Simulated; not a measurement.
# Cl on Ti(0001): change of the work function, part 3 of 4

Wanted: Δφ(θ) for Cl/Ti(0001), starting from the fcc site.

Plane-wave DFT, PBE, built-in PAW (set soft_1); PAW set soft_1.

So far, work function, upper face (eV): step 2 (the clean slab) 4.37; step 3 (37 atoms, coverage 0.111 ML, cell 3x3) 4.28.

## Step 4: Adsorbate added, k-mesh 6×6×1, coverage 0.25 ML

System of this step: Cl/Ti(0001). The cell holds 17 atoms: 16 Ti and 1 Cl. Its edges and angles: a = 5.900 Å, b = 5.900 Å, c = 27.014 Å, α = 90.0°, β = 90.0°, γ = 60.0°. Vacuum lies along c.

Another coverage, to see how the dipoles act on each other as their distance changes.

input.yaml reads:

```yaml
crystal:
  lattice:
    - [5.9, 0.0, 0.0]
    - [2.95, 5.1095498824, 0.0]
    - [0.0, 0.0, 27.0140203291]
  atoms:
    - { symbol: Ti, position: [0.3333333333, 0.3333333333, 0.3331603327] }
    - { symbol: Ti, position: [0.0, 0.0, 0.4198671601] }
    - { symbol: Ti, position: [0.3333333333, 0.3333333333, 0.5090831816] }
    - { symbol: Ti, position: [0.0, 0.0, 0.5893528953] }
    - { symbol: Ti, position: [0.3333333333, 0.8333333333, 0.3331603327] }
    - { symbol: Ti, position: [0.0, 0.5, 0.4198671601] }
    - { symbol: Ti, position: [0.3333333333, 0.8333333333, 0.5090831816] }
    - { symbol: Ti, position: [0.0, 0.5, 0.5893528953] }
    - { symbol: Ti, position: [0.8333333333, 0.3333333333, 0.3331603327] }
    - { symbol: Ti, position: [0.5, 0.0, 0.4198671601] }
    - { symbol: Ti, position: [0.8333333333, 0.3333333333, 0.5090831816] }
    - { symbol: Ti, position: [0.5, 0.0, 0.5893528953] }
    - { symbol: Ti, position: [0.8333333333, 0.8333333333, 0.3331603327] }
    - { symbol: Ti, position: [0.5, 0.5, 0.4198671601] }
    - { symbol: Ti, position: [0.8333333333, 0.8333333333, 0.5090831816] }
    - { symbol: Ti, position: [0.5, 0.5, 0.5893528953] }
    - { symbol: Cl, position: [0.1666666667, 0.1666666667, 0.6668396673] }
kpoints:
  mp_grid: { grid: [6, 6, 1] }
hamiltonian:
  xc: pbe
  pseudopotentials: { kind: paw, paw: { folder: soft_1 } }
scf:
  occupations: { method: fermi_dirac, width: 0.1 }
  convergence: { dr2_threshold: 1.0e-08 }
efield:
  axis: 3
  dipole_correction: true
  ramp_position: 0.97
  ramp_width: 0.06
relax:
  f_tol: 0.02
  max_steps: 60
  constraints: [{ sites: [0, 1, 4, 5, 8, 9, 12, 13] }]
output:
  dos: { projected: true, e_range: [-8, 4] }
  write_potential: true
  write_density: true
  volumetric_format: npy
  elf: true
```

The run is started by

```sh
> dft run input.yaml --threads 4 --pin off --max-ram 16384MiB --backend cpu --events-out ev --progress --plain --runs-dir out
```

Numbers of over 12 decimals in the logs are rounded to 6 here.

Log:

```text
[...]
Crystal: 17 atoms, lattice volume = 814.374 Å³
Basis set: ecut = 420 eV, 15775 PW (Γ), exchange–correlation on 80×80×384 points (8 copies of the dense FFT grid, shifted against one another)
Bands: 120, of which v1, the nominal top of the filled ones, is band 100 counted from 1 (99 counted from 0)
Symmetry: 6 space group operations
[...]
k-points: 7 of 36 (time reversal used)
[...]
SCF iter   1: F=—  HF=-41083.444090 eV  |F-HF|=—  |Δ(HF+E_count)|=         —  Δρ=5.35e-2  dr2=2.70e2  ethr=3.10e-3  p=0.000 e·Å  D=1.02e-6 V/Å  ΔV_dip=-0.00 eV  dr2_dipole=7.30e0  V_vac-E_F(+/−)=7.89/7.89 eV  ⟨swp⟩=10.4  Hψ=4188  notcnv=0
[...]
SCF iter  13: F=-41070.223820 eV  HF=-41070.223820 eV  |F-HF|=1.61e-8  |Δ(HF+E_count)|=   3.02e-7  Δρ=8.11e-7  dr2=7.95e-9  ethr=5.03e-12  p=-0.007 e·Å  D=-1.53e-3 V/Å  ΔV_dip=0.04 eV  dr2_dipole=6.74e-11  V_vac-E_F(+/−)=4.46/4.42 eV  ⟨swp⟩=12.4  Hψ=7494  notcnv=0
SCF 1 converged in 13 iterations: F = -41070.223820 eV  dr2 = 7.95e-9
  Residual-converged pass: ⟨swp⟩=1.3  Hψ=870  notcnv=0  max |occ|·‖R‖ = 7.0e-9 eV (tolerance 1.0e-8 eV)  dr2=7.95e-9  dr2_onsite=3.74e-10  max |Δocc| = 1.0e-11
[...]
relax step   1: F+E_penalty+E_count = -41070.22381997 eV  Δ(F+E_penalty+E_count) = +0.000e0 eV  max|allowed force component| = 1.354e0 eV/Å  Δτ_max = 0.0000 Å  (13 SCF iters, accepted)
[...]
SCF iter  10: F=-41070.517962 eV  HF=-41070.517962 eV  |F-HF|=1.83e-9  |Δ(HF+E_count)|=   4.05e-8  Δρ=5.97e-7  dr2=8.41e-9  ethr=1.00e-12  p=0.027 e·Å  D=5.99e-3 V/Å  ΔV_dip=-0.16 eV  dr2_dipole=1.54e-9  V_vac-E_F(+/−)=4.26/4.42 eV  ⟨swp⟩=11.6  Hψ=6070  notcnv=0
SCF 2 converged in 10 iterations: F = -41070.517962 eV  dr2 = 8.41e-9
relax step   2: F+E_penalty+E_count = -41070.51796222 eV  Δ(F+E_penalty+E_count) = -2.941e-1 eV  max|allowed force component| = 4.873e-1 eV/Å  Δτ_max = 0.1948 Å  (10 SCF iters, accepted)
[...]
SCF iter  10: F=-41070.547807 eV  HF=-41070.547807 eV  |F-HF|=8.14e-9  |Δ(HF+E_count)|=   8.60e-9  Δρ=3.37e-7  dr2=2.45e-9  ethr=5.03e-12  p=0.044 e·Å  D=9.79e-3 V/Å  ΔV_dip=-0.26 eV  dr2_dipole=2.34e-10  V_vac-E_F(+/−)=4.15/4.42 eV  ⟨swp⟩=10.9  Hψ=6081  notcnv=0
SCF 3 converged in 10 iterations: F = -41070.547807 eV  dr2 = 2.45e-9
[...]
relax step   3: F+E_penalty+E_count = -41070.54780667 eV  Δ(F+E_penalty+E_count) = -2.984e-2 eV  max|allowed force component| = 2.543e-2 eV/Å  Δτ_max = 0.1117 Å  (10 SCF iters, accepted)
SCF iter   1: F=—  HF=-41070.547885 eV  |F-HF|=—  |Δ(HF+E_count)|=         —  Δρ=4.67e-4  dr2=1.20e-2  ethr=4.19e-5  p=0.044 e·Å  D=9.79e-3 V/Å  ΔV_dip=-0.26 eV  dr2_dipole=6.92e-4  V_vac-E_F(+/−)=4.15/4.42 eV  ⟨swp⟩=2.0  Hψ=1122  notcnv=0
[...]
SCF iter   7: F=-41070.548092 eV  HF=-41070.548092 eV  |F-HF|=1.17e-8  |Δ(HF+E_count)|=   5.77e-8  Δρ=5.92e-7  dr2=3.75e-9  ethr=5.03e-12  p=0.044 e·Å  D=9.80e-3 V/Å  ΔV_dip=-0.26 eV  dr2_dipole=2.59e-11  V_vac-E_F(+/−)=4.15/4.42 eV  ⟨swp⟩=10.1  Hψ=6109  notcnv=0
SCF 4 converged in 7 iterations: F = -41070.548092 eV  dr2 = 3.75e-9
relax step   4: F+E_penalty+E_count = -41070.54809247 eV  Δ(F+E_penalty+E_count) = -2.858e-4 eV  max|allowed force component| = 7.983e-3 eV/Å  Δτ_max = 0.0079 Å  (7 SCF iters, accepted)
[...]
SCF converged after 7 iterations
Free energy (F): -41070.548092 eV
[...]
Internal energy: -41069.578096 eV  (E = F + TS)
E sigma→0 (E₀):  -41070.063094 eV
Entropy (-TS):   -0.969996 eV (-57.059 meV/atom)
Fermi energy:    2.098218 eV
Dipole field:    D = 0.009808 V/Å  (p = 0.044141 e·Å, saw-weighted, corrected)
Work function:   Φ+ = 4.1539 eV   Φ− = 4.4189 eV
[...]
--- Forces (eV/Å), atoms counted from 1 ---
  atom   1  Ti     0.01472523     0.00850162     0.61013172
  atom   2  Ti     0.03575010     0.02064033    -0.59461234
  atom   3  Ti     0.00106312     0.00061379     0.00152264
  atom   4  Ti    -0.00174126    -0.00100531    -0.00137057
  atom   5  Ti     0.00000000    -0.01700323     0.61013172
  atom   6  Ti    -0.00000000    -0.04128066    -0.59461234
  atom   7  Ti    -0.00000000    -0.00122759     0.00152264
  atom   8  Ti     0.00000000     0.00201063    -0.00137057
  atom   9  Ti    -0.01472523     0.00850162     0.61013172
  atom  10  Ti    -0.03575010     0.02064033    -0.59461234
  atom  11  Ti    -0.00106312     0.00061379     0.00152264
  atom  12  Ti     0.00174126    -0.00100531    -0.00137057
  atom  13  Ti     0.00000000     0.00000000     0.55181445
  atom  14  Ti    -0.00000000    -0.00000000    -0.59754934
  atom  15  Ti     0.00000000     0.00000000     0.00564060
  atom  16  Ti     0.00000000     0.00000000    -0.00798253
  atom  17  Cl     0.00000000     0.00000000     0.00106557
  max |Σ_I F_I| component: 3.11e-6 eV/Å
--- Band table (eV; the first three rows and the last of 7) ---
  k-point 0: bands = [... 96 lower, 2.1643, 2.3236, 2.4867, 2.4867, 2.5248, 2.6165, 2.7706, 2.7706, ... 16 higher]
  k-point 1: bands = [... 96 lower, 2.1739, 2.2653, 2.3615, 2.3714, 2.3927, 2.4540, 2.6305, 2.6685, ... 16 higher]
  k-point 2: bands = [... 96 lower, 1.9999, 2.0449, 2.0989, 2.1353, 2.1504, 2.2748, 2.3520, 2.3882, ... 16 higher]
  k-point 6: bands = [... 96 lower, 1.5789, 1.7588, 1.7667, 1.7721, 1.8058, 1.9901, 2.0544, 2.0549, ... 16 higher]
--- Relaxed structure (4 steps of the walk, 4 accepted, 0 SCFs on fresh bases) ---
  F+E_penalty+E_count = -41070.54809247 eV   max|allowed force component| = 7.983e-3 eV/Å
  atoms:
    - { symbol: Ti, position: [0.333333, 0.333333, 0.3331603327] }
[...]
- { symbol: Ti, position: [0.330652, 0.330652, 0.509355] }
    - { symbol: Ti, position: [-0.00786155, -0.00786155, 0.590373] }
    - { symbol: Ti, position: [0.333333, 0.833333, 0.3331603327] }
    - { symbol: Ti, position: [5.551115123125783e-17, 0.5, 0.4198671601] }
    - { symbol: Ti, position: [0.330652, 0.838697, 0.509355] }
    - { symbol: Ti, position: [-0.00786155, 0.515723, 0.590373] }
    - { symbol: Ti, position: [0.833333, 0.333333, 0.3331603327] }
    - { symbol: Ti, position: [0.5, 2.66671216701714e-17, 0.4198671601] }
    - { symbol: Ti, position: [0.838697, 0.330652, 0.509355] }
    - { symbol: Ti, position: [0.515723, -0.00786155, 0.590373] }
    - { symbol: Ti, position: [0.833333, 0.833333, 0.3331603327] }
    - { symbol: Ti, position: [0.500000, 0.5, 0.4198671601] }
    - { symbol: Ti, position: [0.833333, 0.833333, 0.506818] }
    - { symbol: Ti, position: [0.500000, 0.5, 0.587301] }
    - { symbol: Cl, position: [0.166667, 0.166667, 0.655787] }
```

Run time: 1.8 min. Hardware: 4 threads of Arm Neoverse V1, shared host; peak memory 2.4 GiB.

Relaxation path:

```tsv
step	energy less that of the first step (eV)	largest force component (eV/Å)
1	0.0000	1.3538
2	-0.2941	0.4873
3	-0.3240	0.0254
4	-0.3243	0.0080
```

Forces are held to the 6 operations that the run works with; a distortion that breaks them can't arise in this run.

The atoms that moved most (Å):

```tsv
atom	dx	dy	dz	length
Cl17	0.000	0.000	-0.299	0.299
Ti8	0.000	0.080	0.028	0.085
Ti4	-0.070	-0.040	0.028	0.085
Ti12	0.070	-0.040	0.028	0.085
Ti15	0.000	0.000	-0.061	0.061
Ti16	0.000	0.000	-0.055	0.055
Ti7	0.000	0.027	0.007	0.028
Ti3	-0.024	-0.014	0.007	0.028
```

Final coordinates:

```xyz
17
Lattice="5.9000 0.0000 0.0000 2.9500 5.1095 0.0000 0.0000 0.0000 27.0140" Properties=species:S:1:pos:R:3
Ti    2.9500    1.7032    9.0000
Ti    0.0000    0.0000   11.3423
Ti    2.9263    1.6895   13.7597
Ti   -0.0696   -0.0402   15.9483
Ti    4.4250    4.2580    9.0000
Ti    1.4750    2.5548   11.3423
Ti    4.4250    4.2854   13.7597
Ti    1.4750    2.6351   15.9483
Ti    5.9000    1.7032    9.0000
Ti    2.9500    0.0000   11.3423
Ti    5.9237    1.6895   13.7597
Ti    3.0196   -0.0402   15.9483
Ti    7.3750    4.2580    9.0000
Ti    4.4250    2.5548   11.3423
Ti    7.3750    4.2580   13.6912
Ti    4.4250    2.5548   15.8654
Cl    1.4750    0.8516   17.7154
```

This step gave:

| Quantity | Value |
| --- | --- |
| energy at zero smearing | -41070.0631 eV |
| work function, upper face | 4.154 eV |
| work function, lower face | 4.419 eV |
| dipole along the normal | 0.04414 e·Å |
| step between the vacuum levels | -0.2649 eV |

The density of states has structure finer than the step of the table below, so its rows give means over 0.25 eV, whole bins alone (the curve runs from -8 to 0.81 eV). Peaks (eV: height): -5.470: 41.8, -2.380: 55.4, -0.840: 45.7, -0.780: 45.1, -0.660: 48.7, 0.210: 66.0, 0.300: 48.4.

Density of states against energy, zero at the Fermi level; means over each step:

```tsv
energy (eV)	density of states (states/eV a cell)
-6.25	0
-6.00	2.34
-5.75	7.25
-5.50	13.5
-5.25	1.34
-5.00	1.31
-4.75	1.27
-4.50	2.38
-4.25	2.66
-4.00	2.79
-3.75	3.33
-3.50	3.33
-3.25	4.27
-3.00	4.23
-2.75	11.2
-2.50	7.95
-2.25	18.2
-2.00	16.4
-1.75	23.7
-1.50	17.1
-1.25	16.9
-1.00	20.0
-0.75	34.5
-0.50	14.5
-0.25	21.4
0.00	30.4
0.25	37.5
0.50	30.6
```

Projected DOS per atom over height of the atomic layer and energy from the Fermi level. Layers: Ti4 Ti4 Ti4 Ti4 Cl from below.

Ten even steps from '0' (0.0 states/eV) to '9' (8.5 states/eV), each cell a mean:
```
22120
31120
21110
12110
11110
11110
11110
01100
00000
00000
00000
00000
00000
00000
00000
00009
00004
00000
00000
00000
00000
00000
```
Columns: height of the atomic layer (Å) from 9 to 17.7 (not evenly spaced); rows upwards: energy from the Fermi level (eV) from -7.96 to 0.745.

Electrostatic potential energy in the ca plane at fractional y = 0.000, with atoms of Ti within 0.2 Å of it. With pseudopotentials it is smooth inside the atoms' cores, unlike the true potential.

Values in eV, 9 rows by 16 columns, each cell a mean:
```
  1  -3 -34 -15   2   2 -18 -35  -3   6   6   6   6   6   6   6
 -9   1  -6   0  -5  -5  -2  -8   3   6   6   6   6   6   6   6
-12   1  -1   1  -6  -7   0  -3   4   6   6   6   6   6   6   6
  0  -2 -30 -12   1   1 -15 -32  -2   6   6   6   6   6   6   6
  3  -5 -38 -19   3   3 -21 -37  -4   5   6   6   6   6   6   6
 -2   0 -21  -7   0  -2  -6 -17  -1   3   6   6   6   6   6   6
-14   2   1   2  -8 -11   2   1  -3  -3   6   6   6   6   6   6
 -5   1 -14  -4  -2  -4  -3 -11  -1   2   6   6   6   6   6   6
  3  -4 -37 -18   3   3 -19 -36  -4   5   6   6   6   6   6   6
```
Columns run along c (16.0 Å, from fractional 0.33 to 0.92 of the cell; values clipped at the 3rd and 97th percentile), rows up along a (5.9 Å). Atoms in or near the plane, at fractional coordinates: Ti at (0.42, 0.00), Ti at (0.59, 0.99), Ti at (0.42, 0.50), Ti at (0.59, 0.52).

ELF in the ca plane at fractional y = 0.000, with atoms of Ti within 0.2 Å of it. It is the smooth field of the valence electrons, not physical close to the nuclei.

Ten even steps from '0' (0.00) to '9' (0.85), each cell a mean:
```
56752588842566774278873000000000000000000000
22342257522432343147741010000000000000000000
21123212123211113312222331000000000000000000
32125532354113213542235553100000000000000000
22124321234212213422223442100000000000000000
11232134213311123124531111000000000000000000
34542478732554564268862000000000000000000000
77752687852678884387783001000000000000000000
56752588842566775268872144421000000000000000
22342257522432244225521588753100000000000000
21123212123212212321114899974200000000000000
32125532344213312443126999985200000000000000
22124321234212212432125999975200000000000000
11232134213311123223212799864100000000000000
34542478732554564257851366542000000000000000
77752687852678885377783012210000000000000000
```
Columns run along c (16.0 Å, from fractional 0.33 to 0.92 of the cell), rows up along a (5.9 Å). Atoms in or near the plane, at fractional coordinates: Ti at (0.42, 0.00), Ti at (0.59, 0.99), Ti at (0.42, 0.50), Ti at (0.59, 0.52).

Valence density in the ca plane at fractional y = 0.000, with atoms of Ti within 0.2 Å of it. It is the smooth field of the valence electrons, not physical close to the nuclei.

Ten steps, logarithmic in the rise over the least value, from '0' (0 e/Å³) to '9' (11 e/Å³), each cell a mean:
```
22222589852222222479973100000000000000000000
22222366532222222257752100000000000000000000
33222233222223322223321100000000000000000000
43222222222234322222221100000000000000000000
33222222222223322222221100000000000000000000
22222245422222222245542100000000000000000000
22222478742222222368863100000000000000000000
22223699852222222479974100000000000000000000
22222589852222222369863111000000000000000000
22222366532222222246542222100000000000000000
33222233222223322222222333210000000000000000
43222222211234432222122344310000000000000000
33222222221223322222222344310000000000000000
22222245422222222234432333210000000000000000
22222478742222222357753221100000000000000000
22223699852222222479974110000000000000000000
```
Columns run along c (16.0 Å, from fractional 0.33 to 0.92 of the cell), rows up along a (5.9 Å). Atoms in or near the plane, at fractional coordinates: Ti at (0.42, 0.00), Ti at (0.59, 0.99), Ti at (0.42, 0.50), Ti at (0.59, 0.52).

The relaxation took 4 steps and lowered the energy by 0.32 eV; the largest force on the free atoms ends at 0.0080 eV/Å.

By hand: a sheet of dipoles makes a step −p/(ε₀A) in the electron's potential. With e/ε₀ = 180.95 V·Å, p = 0.04414 e·Å and A = 30.15 Å², that is −180.95 × (0.04414) / 30.15 = -0.265 eV, and the two vacuum levels of the run differ by -0.265 eV.

The covered face has 4.15 eV, -0.22 eV against the clean one; the bare back face has moved by -0.00 eV, a measure of how thin the slab is.

## Step 5: Adsorbate added, k-mesh 6×6×1, coverage 0.5 ML

System of this step: Cl/Ti(0001). The cell holds 18 atoms: 16 Ti and 2 Cl. Its edges and angles: a = 5.900 Å, b = 5.900 Å, c = 27.014 Å, α = 90.0°, β = 90.0°, γ = 60.0°. Vacuum lies along c.

Another coverage, to see how the dipoles act on each other as their distance changes.

Changes to input.yaml since step 4:

```diff
@@ -23,2 +23,3 @@
     - { symbol: Cl, position: [0.1666666667, 0.1666666667, 0.6668396673] }
+    - { symbol: Cl, position: [0.6666666667, 0.1666666667, 0.6668396673] }
 kpoints:
```

Log:

```text
[...]
Crystal: 18 atoms, lattice volume = 814.374 Å³
Basis set: ecut = 420 eV, 15775 PW (Γ), exchange–correlation on 80×80×384 points (8 copies of the dense FFT grid, shifted against one another)
Bands: 124, of which v1, the nominal top of the filled ones, is band 103 counted from 1 (102 counted from 0)
Symmetry: 4 space group operations
[...]
- { symbol: Ti, position: [0.833333, 0.8333333333, 0.3331603327] }
    - { symbol: Ti, position: [0.500000, 0.5, 0.4198671601] }
    - { symbol: Ti, position: [0.831064, 0.837871, 0.506855] }
    - { symbol: Ti, position: [0.492785, 0.514431, 0.589290] }
    - { symbol: Cl, position: [0.160121, 0.179758, 0.654698] }
    - { symbol: Cl, position: [0.660121, 0.179758, 0.654698] }
[key lines of the parts left out:]
SCF converged after 7 iterations
Free energy (F): -42153.097809 eV
Fermi energy:    2.344843 eV
Dipole field:    D = 0.009615 V/Å  (p = 0.043273 e·Å, saw-weighted, corrected)
Work function:   Φ+ = 4.1551 eV   Φ− = 4.4149 eV
```

The job ended after 4.1 min (4 threads; peak memory 2.8 GiB; 15 min of CPU time).

This run has no spin polarisation, although Ti can carry a moment.

[end of part 3 of 4]

[Logs are printed without paths, hosts, clocks, repeated set-up lines and the standing remarks that a program may print on its own settings, such as how far it seeks lower states.]

[Hosts, paths, dates, database ids (printed as entryN), source tags and the programs' standing remarks are cut or masked in the printed files.]

[Maps of the electrostatic potential energy from the program leave out the sawtooth potential of an applied field or a dipole correction, so their vacuum need not be flat; planar profiles and work functions include it.]

[The density of states shown here was stored with 400 of the rows of the run's finer table, so its peaks can read low, often by over a quarter, or be missed, and its means over a window can be off by a tenth or more.]
